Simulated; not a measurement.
# I(V) of Al(100) / 3.5 Å vacuum / Cr(100)

How does Al(100) / 3.5 Å vacuum / Cr(100) conduct as the bias rises, and where does the voltage fall?

Main program and level: unnamed code; plane-wave DFT, PBEsol, PAW files; density and current solved under bias between two reservoirs (Landauer), atoms on ideal sites; PAW set soft_1.

### 1. The structure

The cell holds 29 atoms: 12 Al and 17 Cr. Cell: a = 2.862 Å, b = 2.862 Å, c = 63.184 Å, α = 90.0°, β = 90.0°, γ = 90.0°. It derives from Al and Cr. Regions: left lead, 12 atoms (12 Al); right lead, 17 atoms (17 Cr). Vacuum lies along c.

### 2. The bias sweep

The density is solved on a 7×7 mesh with one point along the slab's normal, since vacuum closes the cell; the transmission takes a finer 14×14 mesh, because tunnelling weighs small parts of the zone. The current is taken at 300 K, and the energy step of 0.036 eV resolves that Fermi function; the density is filled with the wider smearing of 0.1 eV, which the coarser mesh needs. The outer part of each lead acts as a reservoir. Both signs of the bias are run because the two electrodes differ.

input.yaml reads:

```yaml
crystal:
  lattice:
    - [2.862347037, 0.0, 0.0]
    - [0.0, 2.862347037, 0.0]
    - [0.0, 0.0, 63.1837871427]
  atoms:
    - { symbol: Al, position: [0.0, 0.0, 0.1107879144] }
    - { symbol: Al, position: [0.5, 0.5, 0.1428212111] }
    - { symbol: Al, position: [0.0, 0.0, 0.1748545078] }
    - { symbol: Al, position: [0.5, 0.5, 0.2068878045] }
    - { symbol: Al, position: [0.0, 0.0, 0.2389211012] }
    - { symbol: Al, position: [0.5, 0.5, 0.2709543979] }
    - { symbol: Al, position: [0.0, 0.0, 0.3029876946] }
    - { symbol: Al, position: [0.5, 0.5, 0.3350209913] }
    - { symbol: Al, position: [0.0, 0.0, 0.367054288] }
    - { symbol: Al, position: [0.5, 0.5, 0.3990875847] }
    - { symbol: Al, position: [0.0, 0.0, 0.4311208813] }
    - { symbol: Al, position: [0.5, 0.5, 0.463154178] }
    - { symbol: Cr, position: [0.5, 0.5, 0.5185481352] }
    - { symbol: Cr, position: [0.0, 0.0, 0.5417146321] }
    - { symbol: Cr, position: [0.5, 0.5, 0.564881129] }
    - { symbol: Cr, position: [0.0, 0.0, 0.5880476259] }
    - { symbol: Cr, position: [0.5, 0.5, 0.6112141228] }
    - { symbol: Cr, position: [0.0, 0.0, 0.6343806197] }
    - { symbol: Cr, position: [0.5, 0.5, 0.6575471166] }
    - { symbol: Cr, position: [0.0, 0.0, 0.6807136135] }
    - { symbol: Cr, position: [0.5, 0.5, 0.7038801104] }
    - { symbol: Cr, position: [0.0, 0.0, 0.7270466073] }
    - { symbol: Cr, position: [0.5, 0.5, 0.7502131042] }
    - { symbol: Cr, position: [0.0, 0.0, 0.7733796011] }
    - { symbol: Cr, position: [0.5, 0.5, 0.796546098] }
    - { symbol: Cr, position: [0.0, 0.0, 0.8197125949] }
    - { symbol: Cr, position: [0.5, 0.5, 0.8428790918] }
    - { symbol: Cr, position: [0.0, 0.0, 0.8660455887] }
    - { symbol: Cr, position: [0.5, 0.5, 0.8892120856] }
kpoints:
  mp_grid: { grid: [7, 7, 1] }
hamiltonian:
  xc: pbesol
  pseudopotentials: { kind: paw, paw: { folder: soft_1 }, xc_functional: pbe }
scf:
  occupations: { method: fermi_dirac, width: 0.1 }
  max_iter: 80
output:
  current_voltage:
    leads: [[5, 7], [19, 21]]
    bias: [0.8, -0.8, 1.6, -1.6]
    kmesh: [14, 14]
    de: 0.036
    electrode_ends: [11, 12]
  write_potential: true
  write_density: true
  volumetric_format: npy
  elf: true
```

The run is started by

```sh
> dft run input.yaml --threads 4 --pin off --max-ram 15360MiB --backend cpu --events-out ev --progress --plain --runs-dir out
```

Numbers of over 12 decimals in the logs are rounded to 6 here.

Output:

```text
Engine: dft, aarch64-unknown-linux-gnu
Pseudopotentials: kind: paw
Pseudopotential: Al, paw, valence charge 3, recommended cutoff 420 eV (normal), soft_1/Al.paw
Pseudopotential: Cr, paw, valence charge 14, recommended cutoff 420 eV (normal), soft_1/Cr.paw
Functional definition: PBEsol
  exchange = pbesol_x
  correlation = pbesol_c
Crystal: 29 atoms, lattice volume = 517.667 Å³
Basis set: ecut = 420 eV, 10135 PW (Γ)
Bands: 166, of which v1, the nominal top of the filled ones, is band 137 counted from 1 (136 counted from 0)
Symmetry: 8 space group operations
Space group: P4mm (ITA 99), of the structure as read, at distance tolerance 8.0e-5 Å
k-points: 10 of 49
Non-local potential: Al, projectors of the file, l = 0: 2, l = 1: 2, l = 2: 1
Non-local potential: Cr, projectors of the file, l = 0: 3, l = 1: 2, l = 2: 3, l = 3: 1
PAW form: soft (Blöchl's): semilocal exchange-correlation on the pseudo side does not see the compensation charge
PAW frozen core: Al, regenerated for the run's functional, and the local potential with it (the file was generated under x = pbe(κ = 0.804, μ = 0.219515), c = pbe(β = 0.066725))
PAW frozen core: Cr, regenerated for the run's functional, and the local potential with it (the file was generated under x = pbe(κ = 0.804, μ = 0.219515), c = pbe(β = 0.066725))
PAW one-centre angular grid: Al, 110 points (default); XC on 64 Gauss nodes
PAW one-centre angular grid: Cr, 590 points (default); XC on 64 Gauss nodes
Initial density: superposition of atomic densities (neutral atoms: chi_scale 0, normalization atom)
Initial wavefunctions: pseudopotential atomic-orbital guess
Functional: x = pbesol(κ = 0.804, μ = 0.123457), c = pbesol(β = 0.046)
SCF iter   1: F=—  HF=-63263.233026 eV  |F-HF|=—  |Δ(HF+E_count)|=         —  Δρ=1.84e-1  dr2=7.16e2  ethr=3.10e-3  ⟨swp⟩=7.6  Hψ=7105  notcnv=0
preconditioner: auto → LDOS  [metal: Δε(μ)=0.002 eV  Ē_g=4.678 eV  σ=0.100 eV  W_gap=0.01  n_scr=140 (ndim 8)  ℏωp=19.2 eV  f_vac=0.169  D(μ)=17.42/eV (n_scr^D=140)  β→1.0]
SCF iter   2: F=—  HF=-63348.917500 eV  |F-HF|=—  |Δ(HF+E_count)|=    8.57e1  Δρ=3.84e-1  dr2=1.55e3  ethr=3.10e-3  ⟨swp⟩=15.6  Hψ=13246  notcnv=0  defer=5  recentre
SCF iter   3: F=—  HF=-63230.276223 eV  |F-HF|=—  |Δ(HF+E_count)|=    1.19e2  Δρ=9.30e-2  dr2=3.18e2  ethr=3.10e-3  ⟨swp⟩=11.7  Hψ=8704  notcnv=1  defer=6
SCF iter   4: F=—  HF=-63226.711259 eV  |F-HF|=—  |Δ(HF+E_count)|=    3.56e0  Δρ=4.46e-2  dr2=9.74e1  ethr=3.10e-3  ⟨swp⟩=9.6  Hψ=6108  notcnv=0  defer=13
SCF iter   5: F=—  HF=-63225.640614 eV  |F-HF|=—  |Δ(HF+E_count)|=    1.07e0  Δρ=1.73e-2  dr2=5.13e1  ethr=3.10e-3  ⟨swp⟩=5.3  Hψ=3431  notcnv=0  defer=4
SCF iter   6: F=—  HF=-63225.429388 eV  |F-HF|=—  |Δ(HF+E_count)|=   2.11e-1  Δρ=1.28e-2  dr2=1.24e1  ethr=3.10e-3  ⟨swp⟩=7.2  Hψ=2495  notcnv=0  defer=3
SCF iter   7: F=—  HF=-63225.408649 eV  |F-HF|=—  |Δ(HF+E_count)|=   2.07e-2  Δρ=5.47e-3  dr2=1.90e0  ethr=3.10e-3  ⟨swp⟩=3.1  Hψ=2171  notcnv=0  defer=4
SCF iter   8: F=—  HF=-63225.384263 eV  |F-HF|=—  |Δ(HF+E_count)|=   2.44e-2  Δρ=1.34e-3  dr2=3.69e-2  ethr=6.92e-4  ⟨swp⟩=5.5  Hψ=3020  notcnv=0  defer=10
SCF iter   9: F=—  HF=-63225.383194 eV  |F-HF|=—  |Δ(HF+E_count)|=   1.07e-3  Δρ=9.93e-4  dr2=2.55e-2  ethr=1.35e-5  ⟨swp⟩=3.3  Hψ=2881  notcnv=0  defer=2
SCF iter  10: F=—  HF=-63225.383956 eV  |F-HF|=—  |Δ(HF+E_count)|=   7.62e-4  Δρ=2.86e-4  dr2=4.91e-3  ethr=9.31e-6  ⟨swp⟩=1.8  Hψ=1828  notcnv=0  defer=1
SCF iter  11: F=—  HF=-63225.384091 eV  |F-HF|=—  |Δ(HF+E_count)|=   1.35e-4  Δρ=1.29e-4  dr2=2.23e-4  ethr=1.79e-6  ⟨swp⟩=2.0  Hψ=2286  notcnv=0
SCF iter  12: F=—  HF=-63225.384148 eV  |F-HF|=—  |Δ(HF+E_count)|=   5.73e-5  Δρ=5.55e-5  dr2=3.54e-5  ethr=8.15e-8  ⟨swp⟩=4.0  Hψ=2554  notcnv=0
SCF iter  13: F=—  HF=-63225.384191 eV  |F-HF|=—  |Δ(HF+E_count)|=   4.30e-5  Δρ=1.87e-5  dr2=1.11e-5  ethr=1.29e-8  ⟨swp⟩=2.6  Hψ=2338  notcnv=0
[...]
SCF iter  17: F=-63225.384192 eV  HF=-63225.384192 eV  |F-HF|=4.84e-8  |Δ(HF+E_count)|=   1.30e-9  Δρ=1.23e-6  dr2=5.11e-8  ethr=3.65e-11  ⟨swp⟩=1.0  Hψ=3509  notcnv=0
SCF 1 converged in 17 iterations: F = -63225.384192 eV  dr2 = 5.11e-8
[...]
bias +0 V, iteration  1: dr2 4.00e-2 eV, mean Fermi level 9.3925 eV
bias +0 V, iteration  2: dr2 3.28e-3 eV, mean Fermi level 9.3903 eV
bias +0 V, iteration  3: dr2 1.85e-3 eV, mean Fermi level 9.3890 eV
bias +0 V, iteration  4: dr2 2.76e-4 eV, mean Fermi level 9.3895 eV
bias +0 V, iteration  5: dr2 1.56e-5 eV, mean Fermi level 9.3898 eV
bias +0 V, iteration  6: dr2 1.14e-6 eV, mean Fermi level 9.3898 eV
bias +0 V, iteration  7: dr2 1.20e-7 eV, mean Fermi level 9.3898 eV
bias +0 V, iteration  8: dr2 9.12e-8 eV, mean Fermi level 9.3898 eV
bias +0.8 V, iteration  1: dr2 6.10e2 eV, mean Fermi level 9.5547 eV
bias +0.8 V, iteration  2: dr2 7.45e1 eV, mean Fermi level 9.4440 eV
bias +0.8 V, iteration  3: dr2 3.00e0 eV, mean Fermi level 9.4031 eV
bias +0.8 V, iteration  4: dr2 1.39e-1 eV, mean Fermi level 9.3885 eV
bias +0.8 V, iteration  5: dr2 1.08e-2 eV, mean Fermi level 9.3847 eV
bias +0.8 V, iteration  6: dr2 2.38e-2 eV, mean Fermi level 9.3820 eV
[...]
bias -1.6 V, iteration 11: dr2 4.33e-5 eV, mean Fermi level 9.4166 eV
bias -1.6 V, iteration 12: dr2 1.08e-5 eV, mean Fermi level 9.4166 eV
bias -1.6 V, iteration 13: dr2 1.19e-6 eV, mean Fermi level 9.4165 eV
bias -1.6 V, iteration 14: dr2 2.55e-7 eV, mean Fermi level 9.4165 eV
bias -1.6 V, iteration 15: dr2 4.73e-8 eV, mean Fermi level 9.4165 eV
transmission: 101 of 1008 steps passed
transmission: 205 of 1008 steps passed
[...]
transmission: 1008 of 1008 steps passed
WARN: The output density's exchange-correlation potential varies sharply where the density is thin. Do not read a vacuum level from v_tot or v_xc, or from such a field of the output density. On a cell that repeats whose density bears no net charge and no dipole along the vacuum's axis use v_es (v_loc + v_h of the components); under efield.dipole_correction with no amplitude use v_es + v_field, which holds any externa [...]
SCF converged after 17 iterations
Free energy (F): -63225.384192 eV
Harris-Foulkes:  -63225.384192 eV  (|F-HF|=4.84e-8)
Internal energy: -63224.623373 eV  (E = F + TS)
E sigma→0 (E₀):  -63225.003782 eV
Entropy (-TS):   -0.760820 eV (-26.235 meV/atom)
Fermi energy:    9.393635 eV
--- Per-component energies (eV) ---
  E_band       = -4616.404584
  E_kinetic    = 5394.740170
  E_local      = -1886819.284261  (includes V_loc(G=0)·N_el)
  E_nonlocal   = 860.539562
  E_hartree    = 941700.703353
  E_xc         = -2399.859241
  E_vxc        = -2845.191556  (∫ρ·V_xc dr)
  E_paw        = -25714.097064  (= ΣΔE_a)
  E_vpaw       = -4608.508271  (= ΣTr[D̂ρ^β])
  E_aug_tail   = 0.013596  (compensation charges beyond the density's cutoff)
  E_ewald      = 903749.670848
  E_core_change = 2.949664  (= ΣΔE_core)
  E_smearing   = -0.760820  (= −TS)
  E_closure    = 0.000000  (closes the sum)
  Σ components = -63225.384192   (vs F -63225.384192, Δ=0.00e0)
--- Band table (eV; the first three rows and the last of 10) ---
  k-point 0: bands = [... 133 lower, 9.2258, 9.2258, 9.4277, 9.4445, 9.4846, 9.4846, 9.5723, 9.6919, ... 25 higher]
  k-point 1: bands = [... 133 lower, 9.4729, 9.4852, 9.5033, 9.5941, 9.6089, 9.7469, 9.7492, 9.7629, ... 25 higher]
  k-point 2: bands = [... 133 lower, 8.9537, 9.0659, 9.2100, 9.3423, 9.3473, 9.4886, 9.6733, 9.6875, ... 25 higher]
  k-point 9: bands = [... 133 lower, 9.2549, 9.2574, 9.2695, 9.4232, 9.6458, 9.8683, 9.9546, 10.0341, ... 25 higher]
--- Current–voltage curve ---
  leads      : [5, 7] from 7.00 to 29.26 and [19, 21] from 32.76 to 56.18 Å, reservoirs outside 21.17 and 41.28
  electrodes : end at 29.26 and 32.76 Å
  density    : 242 bands, filled at a thermal energy of 1.000e-1 eV; current at 300 K
  bias (V)   current (A)   every other point   every other energy   edges, levels   drop (V)   electrons moved   misfit (meV)   iterations
        +0      0.0000e0            0.0000e0             0.0000e0        0.0000e0     +0.000            0.00e0           42.3   8
      +0.8     1.4621e-5           1.3805e-5            1.4591e-5       1.8121e-7     +0.659           4.87e-3           62.1   13
      -0.8    -1.3861e-5          -1.2194e-5           -1.3837e-5       2.5395e-8     -0.678          -4.29e-3           61.0   13
      +1.6     2.7178e-5           2.5486e-5            2.7187e-5       4.0453e-7     +1.313           4.92e-3           81.6   13
      -1.6    -3.1489e-5          -3.0561e-5           -3.1480e-5       5.3264e-8     -1.302          -1.20e-2           74.4   15
  At 0 V the conductance is 1.3864e-5 S, 1.6922e14 S/m².
```

Wall time 20 min (4 threads of Arm Neoverse V1, shared host); peak memory 3.3 GiB.

Reading the cycles: dr2 is the Hartree energy of the density residual (eV), the measure of convergence; HF is the Harris–Foulkes estimate of the energy, which meets the free energy F at convergence.

This run has no spin polarisation, although Cr can carry a moment.

Numbers from this step:

| Quantity | Value |
| --- | --- |
| free energy | -63225.3842 eV |
| energy at zero smearing | -63225.0038 eV |
| Fermi energy | 9.394 eV |
| conductance at 0 V | 1.69e14 S/m² |
| conductance at 0 V per cell | 0.1789 G₀ |
| current at 0.8 V | 1.46e-5 A |
| voltage drop at 0.8 V | 0.6588 V |
| current at -0.8 V | -1.39e-5 A |
| voltage drop at -0.8 V | -0.6780 V |
| current at 1.6 V | 2.72e-5 A |
| voltage drop at 1.6 V | 1.313 V |
| current at -1.6 V | -3.15e-5 A |
| voltage drop at -1.6 V | -1.302 V |
| cell area | 8.193 Å² |
| I/V at the lowest positive bias, per cell | 0.2359 G₀ |

Cell area 8.193 Å². Current through one cell, I against bias:

```csv
bias (V),"current through one cell, I (μA)"
-1.60,-31.5
-0.80,-13.9
0.00,0
0.80,14.6
1.60,27.2
```

Curves for up to five of the biases; the window between the two Fermi levels is ±V/2. The transmission per spin, zone mean by energy, zero at the mean Fermi level; read off at these points:

```csv
energy (eV),0 V,0.8 V,-0.8 V,1.6 V,-1.6 V
-1.00,-,-,-,0.114,0.167
-0.90,-,-,-,0.131,0.148
-0.80,-,-,-,0.122,0.204
-0.70,-,-,-,0.114,0.260
-0.60,-,0.140,0.241,0.101,0.314
-0.50,-,0.140,0.216,0.125,0.324
-0.40,-,0.142,0.229,0.160,0.310
-0.36,-,0.170,0.212,0.171,0.313
-0.30,-,0.131,0.205,0.197,0.318
-0.20,0.185,0.158,0.216,0.199,0.282
-0.10,0.213,0.254,0.213,0.227,0.262
0.00,0.171,0.258,0.214,0.286,0.217
0.07,0.197,0.264,0.211,0.315,0.216
0.10,0.210,0.266,0.226,0.298,0.221
0.20,0.224,0.274,0.259,0.264,0.232
0.22,0.227,0.281,0.261,0.265,0.235
0.30,-,0.293,0.230,0.284,0.232
0.32,-,0.301,0.212,0.284,0.237
0.40,-,0.266,0.209,0.296,0.256
0.50,-,0.261,0.274,0.257,0.264
0.54,-,0.281,0.284,0.242,0.261
0.60,-,0.279,0.262,0.229,0.217
0.70,-,-,-,0.262,0.157
0.80,-,-,-,0.229,0.189
0.90,-,-,-,0.319,0.176
1.00,-,-,-,0.327,0.194
```

Open channels of the leads at 0 V, zone mean against energy, zero at the Fermi level:

```csv
energy (eV),channels left,channels right
-0.288,1.62,1.15
-0.252,1.54,1.15
-0.216,1.56,1.15
-0.180,1.56,1.21
-0.144,1.58,1.26
-0.108,1.62,1.30
-0.072,1.66,1.30
-0.036,1.64,1.28
0.000,1.70,1.21
0.036,1.62,1.19
0.072,1.62,1.28
0.108,1.62,1.36
0.144,1.68,1.36
0.180,1.67,1.40
0.216,1.67,1.52
0.252,1.63,1.56
0.288,1.63,1.70
```

Hartree potential energy less that at 0 V, planar mean against z:

```csv
z (Å),0.8 V (eV),-0.8 V (eV),1.6 V (eV),-1.6 V (eV)
0,-0.0307,0.00498,-0.0472,0.0347
5,0.344,-0.377,0.704,-0.724
10,0.384,-0.374,0.775,-0.740
15,0.361,-0.364,0.724,-0.713
20,0.334,-0.325,0.671,-0.646
25,0.333,-0.326,0.665,-0.642
30,0.289,-0.286,0.522,-0.569
35,-0.223,0.227,-0.451,0.416
40,-0.317,0.339,-0.628,0.645
45,-0.359,0.378,-0.716,0.727
50,-0.398,0.405,-0.796,0.808
55,-0.407,0.414,-0.811,0.827
60,-0.273,0.268,-0.537,0.547
```

Valence density in the ca plane at fractional y = 0.500, with atoms of Al and Cr within 0.2 Å of it. It is the smooth field of the valence electrons, not physical close to the nuclei.

Ten steps, logarithmic in the rise over the least value, from '0' (0 e/Å³) to '9' (18 e/Å³), each cell a mean:
```
11111111111111111110000001111111111111111111
11111111111111111111000002343211123432111234
00111000111001110001000015786311257863112478
00011000110000110000000026997311269973112699
00011000110000110001000026897311258973112589
00111101111001111111000013564211235642112356
11111111111111111110000001222111122221111222
11111111111111111110000000111111111111111111
```
Columns run along c (16.0 Å, from fractional 0.36 to 0.62 of the cell), rows up along a (2.9 Å). Atoms in or near the plane, at fractional coordinates: Al at (0.40, 0.50), Al at (0.46, 0.50), Cr at (0.52, 0.50), Cr at (0.56, 0.50), Cr at (0.61, 0.50).

ELF in the ca plane at fractional y = 0.500, with atoms of Al and Cr within 0.2 Å of it. It is the smooth field of the valence electrons, not physical close to the nuclei.

Ten even steps from '0' (0.07) to '9' (0.87), each cell a mean:
```
66666676666666667887531111123444432134444321
44566546665445666678742001222244311112443111
23454101554334541027862003674134136641341267
12352030353223420415973005996123049961231389
22353000453223430116872004885133138851231378
33466324654444564357852002442244223421442234
55566666665555667887642100112344421113444210
66666666666666667876521122234433443344434433
```
Columns run along c (16.0 Å, from fractional 0.36 to 0.62 of the cell), rows up along a (2.9 Å). Atoms in or near the plane, at fractional coordinates: Al at (0.40, 0.50), Al at (0.46, 0.50), Cr at (0.52, 0.50), Cr at (0.56, 0.50), Cr at (0.61, 0.50).

Electrostatic potential energy in the ca plane at fractional y = 0.500, with atoms of Al and Cr within 0.2 Å of it. With pseudopotentials it is smooth inside the atoms' cores, unlike the true potential.

Ten even steps from '0' (-24 eV) to '9' (13 eV), each cell a mean:
```
88998878899889988889999998888999988889999988
99987545789999875457999986335899863358998632
99975575589999855755899962001699720005897200
99974897479999747984799850120489601103896002
99974796589999746964799860010589710004897101
99986454689999864546899974103799841027998410
89998767899899987678999998667899986678999876
88999888999889998889999999999999999999999999
```
Columns run along c (16.0 Å, from fractional 0.36 to 0.62 of the cell; values clipped at the 3rd and 97th percentile), rows up along a (2.9 Å). Atoms in or near the plane, at fractional coordinates: Al at (0.40, 0.50), Al at (0.46, 0.50), Cr at (0.52, 0.50), Cr at (0.56, 0.50), Cr at (0.61, 0.50).

The biased cycles converged, and the potential of a lead differs from one period to the next by at most 82 meV, more than the few hundredths of an eV wanted.

By hand: at 1.6 V the transmission averages 0.218 per spin between −V/2 and V/2, so I ≈ G0 T V = 7.748×10⁻⁵ S × 0.218 × 1.6 V = 2.7e-5 A, against 2.7e-5 A from the program's sum.

### 3. Differences of the sweep

This step: plane-wave DFT, PBEsol, PAW files; density and current solved under bias between two reservoirs (Landauer), differences of the sweep; PAW set soft_1.

Table of dI/dV by differences by bias:

```csv
bias (V),dI/dV by differences (G0 a cell)
-1.200,0.284
-0.400,0.224
0.400,0.236
1.200,0.203
```

Rectification, by row:

```csv
|V| (V),I(+V) / |I(-V)|
0.8,1.055
1.6,0.8631
```

### 4. Summary of results

| Quantity | Value |
| --- | --- |
| conductance at 0 V | 1.7e14 S/m² |
| current density at -1.6 V | -3.84e14 A/m² |
| current density at -0.8 V | -1.69e14 A/m² |
| current density at 0.8 V | 1.78e14 A/m² |
| current density at 1.6 V | 3.32e14 A/m² |
| voltage drop at 1.6 V | 1.31 V |

The junction passes 3.3e14 A/m² at 1.6 V and has a conductance of 1.7e14 S/m² at 0 V. With 0.18 G0 per surface cell the junction lies between tunnelling and contact. 82.1 % of the bias falls between the cuts in the two leads at 1.6 V, the rest at the reservoirs. From 0.8 to 1.6 V in size, I/V changes by a factor of 0.93 on the positive branch (near linear) and 1.1 on the negative one (near linear). The conductance at 0 V is 0.76 times I/V at 0.8 V: the window of that bias is wider than the energies solved at 0 V, so the cause isn't traced. At ±1.6 V the current is 1.2 times larger when the upper lead has the higher Fermi level, and the half mesh gives the same sense (1.2). The leads' potential fails to repeat by up to 82 meV, more than the few hundredths of an eV wanted. On every other k-point the current differs by up to 12 % (at -0.8 V), so the mesh isn't converged. The runs have no spin polarisation, although Cr can order magnetically, which would change the channels. Cr(100) is compressed by 0.75 % in plane to fit Al(100), at its own atomic volume. 1 further run is left out: refused by the program, or repeats without effect or without named leads.

[Logs are printed without paths, hosts, clocks, repeated set-up lines and the standing remarks that a program may print on its own settings, such as how far it seeks lower states.]

[Hosts, paths, dates, database ids (printed as entryN), source tags and the programs' standing remarks are cut or masked in the printed files.]
